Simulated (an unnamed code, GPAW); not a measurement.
## C2 in line between two Ru chains: current against bias, fitted and tested on a withheld row

System: C2 in line between two Ru chains, 16 Ru and 2 C in the cell. Cell as run: a = 9.000, b = 9.000, c = 38.457 Å, angles 90.0, 90.0, 90.0°, 18 atoms.

Method: unnamed-code plane waves; relaxation of the junction with the lead ends held; GPAW LCAO, PAW setups; Landauer transmission from Green's functions with principal layers (ASE), zero bias (GPAW 26.7.0). Settings shared by all rows: DZP basis, PBE, grid spacing 0.2 Å, smearing width 0.1 eV, energies (-2, 2, 0.025) eV, broadening 0.0001 eV, 1×1×2 SCF mesh, 10 k-points along the leads, period 11.25 Å, temperature 300 K. The run had no spin polarisation, so a magnetic state, which chains and small molecules with open shells often have, wasn't tested. The currents use the zero-bias T(E) throughout, which holds only while the bias is small against the distance to the nearest feature.

Current through one cell, from the zero-bias transmission. not self-consistent under bias; the bias window is split evenly.

The table, with one value held back:

```
bias (V)  current (μA)
     0.1          13.8
     0.2          27.3
     0.5             ?
       1         124.6
     1.5         177.0
       2         217.6
```

**Question.** Fit the rows given and predict the current at bias = 0.5 V.

**Law.** With a transmission fixed at zero bias and a window split evenly, the current is odd in the bias: the first term is the conductance and the next ones follow the change of the transmission across the window. In symbols, I = c1 V + c3 V³ + c5 V⁵, with current in μA.

**Fit.** Least squares on 5 rows gives c1 = 131.766, c3 = -6.8198 and c5 = 0.27125.

```
bias (V)  computed     fit  computed − fit
     0.1      13.8   13.17            0.63
     0.2      27.3   26.30            1.00
       1     124.6  125.22           -0.62
     1.5     177.0  176.69            0.31
       2     217.6  217.65           -0.05
```

In this fit the linear term is a conductance of 1.7 G₀ (G₀ = 77.48 μS).

**Prediction.** At bias = 0.5 V the law predicts 65.04 μA. The computed value is 65.7 μA, 0.66 above the prediction (1.0 % of it). The row lies between fitted rows, so this is an interpolation. The miss is about equal to the rms residual of the fit, 0.61.

Run time: 4.6 min on 1 thread of AMD EPYC 7R13 (Zen 3), shared host (GPAW, transmission, PBE, LCAO, Ru8C, 18 atoms, k-mesh 1×1×2, basis dzp, transverse mesh 1×1).

[Logs are printed without paths, hosts, clocks, repeated set-up lines and the standing remarks that a program may print on its own settings, such as how far it seeks lower states.]

[Hosts, paths, dates, database ids (printed as entryN), source tags and the programs' standing remarks are cut or masked in the printed files.]
